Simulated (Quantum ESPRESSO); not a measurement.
Entries from a set of simulations; values are calculated unless marked as measured.

```
Ag(111): thickness series by an ASE script
1.0
     2.89207    0.00000    0.00000
     1.44603    2.50460    0.00000
     0.00000    0.00000   31.52954
Ag
8
Direct
  0.66667 0.66667 0.23787
  0.00000 0.00000 0.31277
  0.33333 0.33333 0.38766
  0.66667 0.66667 0.46255
  0.00000 0.00000 0.53745
  0.33333 0.33333 0.61234
  0.66667 0.66667 0.68723
  0.00000 0.00000 0.76213
# method: plane-wave DFT, PBE, GBRV ultrasoft pseudopotentials (and 1 further level or step)
# program: Quantum ESPRESSO 7.5
# settings of one run: cutoff 40 Ry, smearing, Marzari-Vanderbilt smearing, smearing width 0.02 Ry, SCF threshold 1.00e-7, metal on, maxstep 100, builder fcc111, a 4.09, (3, 4, 5, 6, 7, 8) layers, vacuum 7.5, k 12, k2 12, gbrv-pbe-1.5 potentials, 12×12×1 k-mesh, assume isolated esm, esm bc bc1
# cost: 2 runs, 29 min in all on 4 MPI ranks of Arm Neoverse V2, shared host (the runs of this entry)
# notes: The slabs are cut from the bulk at the tabulated lattice constant and not relaxed; the surface energy comes from a straight line through the energies of all but the thinnest slab.
# work function of the thickest slab, PBE, GBRV ultrasoft: 4.42 eV
# unrelaxed surface energy, PBE, GBRV ultrasoft: 0.70 J/m²
# work function of the thickest slab, PBE, SSSP efficiency: 4.39 eV
# unrelaxed surface energy, PBE, SSSP efficiency: 0.71 J/m²
```

[Logs are printed without paths, hosts, clocks, repeated set-up lines and the standing remarks that a program may print on its own settings, such as how far it seeks lower states.]

[Hosts, paths, dates, database ids (printed as entryN), source tags and the programs' standing remarks are cut or masked in the printed files.]

[Maps of the electrostatic potential energy from the unnamed code leave out the sawtooth potential of an applied field or a dipole correction, so their vacuum need not be flat; planar profiles and work functions include it.]
